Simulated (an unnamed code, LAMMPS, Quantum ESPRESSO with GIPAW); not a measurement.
# Reading the 29Si spectrum of a model silicate glass

The model is a silicate glass of 31 atoms, Si7Zn5O19, relaxed by DFT. Its 29Si parameters were calculated by GIPAW (PBE, shifts against TMS).

Simulated spectrum: 29Si MAS at 10 kHz, 20 T (169.3 MHz), lines broadened by 4 ppm; rigid lattice, with dipolar and J couplings left out.

δ (ppm), intensity and a bar:
```
     -6.4       0.00 
    -11.3       0.00 
    -16.1       0.00 
    -21.0       0.00 
    -25.9       0.01 
    -30.7       0.01 
    -35.6       0.01 
    -40.5       0.00 
    -45.3       0.00 
    -50.2       0.00 
    -55.1       0.00 
    -59.9       0.00 
    -64.8       0.00 
    -69.7       0.00 
    -74.6       0.01 
    -79.4       0.02 #
    -84.3       0.53 ################
    -86.3       0.90 ###########################
    -89.2       0.33 ##########
    -94.0       0.90 ###########################
    -95.2       1.00 ##############################
    -98.9       0.58 #################
   -100.5       0.63 ###################
   -103.8       0.55 #################
   -108.6       0.03 #
   -113.5       0.01 
   -118.4       0.00 
   -123.2       0.00 
   -128.1       0.00 
   -133.0       0.00 
   -137.8       0.00 
   -142.7       0.00 
   -147.6       0.01 
   -152.5       0.01 
   -157.3       0.00 
   -162.2       0.00 
   -167.1       0.00 
   -171.9       0.00 
   -176.4       0.00
```

Well-separated maxima, weaker and overlapping ones left out (ppm: height): -86.3: 0.90, -95.2: 1.00, -100.5: 0.63. Spinning sidebands lie 59 ppm apart.

```
line  δ_iso (ppm)  span on the shift scale (ppm)
   1        -85.7                           40.6
   2        -86.6                           64.1
   3        -92.4                           57.9
   4        -95.0                           34.3
   5        -96.2                           55.5
   6       -100.2                           28.2
   7       -103.6                           32.7
```

Q: Sort the Si atoms by their surroundings.

In the model: Q2: lines 1, 2, 3, 5; Q3: lines 4, 6; Q4: line 7. Some classes lie closer than the error of the calculation, or overlap, so these parameters alone don't settle every line.

```
atom  surroundings    further  mean bond (Å)  bridge angle (°)  δ_iso (ppm)
 Si3            Q2  next 2 Si          1.638               139        -85.7
 Si5            Q2  next 2 Si          1.651               133        -86.6
 Si7            Q2  next 2 Si          1.644               151        -92.4
 Si6            Q3  next 3 Si          1.636               139        -95.0
 Si2            Q2  next 2 Si          1.642               148        -96.2
 Si4            Q3  next 3 Si          1.635               150       -100.2
 Si1            Q4  next 4 Si          1.634               141       -103.6
```

The mean 29Si shift falls with the number of bridging anions, by 6 to 7 ppm per bridge from Q2 to Q4, the order on which Qn assignments rest, though with so few atoms angles weigh in as well. A cell this small, quenched at 50 K/ps, samples local units but gives no reliable shares of them. The k mesh (2×2×2, shifted) is coarse and was not converged for this cell. The reference line of 29Si has a scatter of 1.4 ppm.

Wall times in the study that this comes from, which may hold more runs than are used here (PBE, Zn5Si7O19, 31 atoms, k-mesh 2×2×2, cutoff 50 Ry), all on 4 MPI ranks of Arm Neoverse V1, shared host:

| program | run | wall time |
| --- | --- | --- |
| Quantum ESPRESSO's pw.x | SCF | 4.6 min |
| Quantum ESPRESSO's gipaw.x | NMR shieldings | 57 min |

Each time is that of one step. Some steps read the files of earlier runs, which need not all be listed here.

[Logs are printed without paths, hosts, clocks, repeated set-up lines and the standing remarks that a program may print on its own settings, such as how far it seeks lower states.]

[Hosts, paths, dates, database ids (printed as entryN), source tags and the programs' standing remarks are cut or masked in the printed files.]

[Where a shifted k mesh is named, it is that of the shielding runs; field gradients and relaxations by the unnamed code can have run on the unshifted mesh.]

[This study's Quantum ESPRESSO runs used a patched development version (8.0dev).]
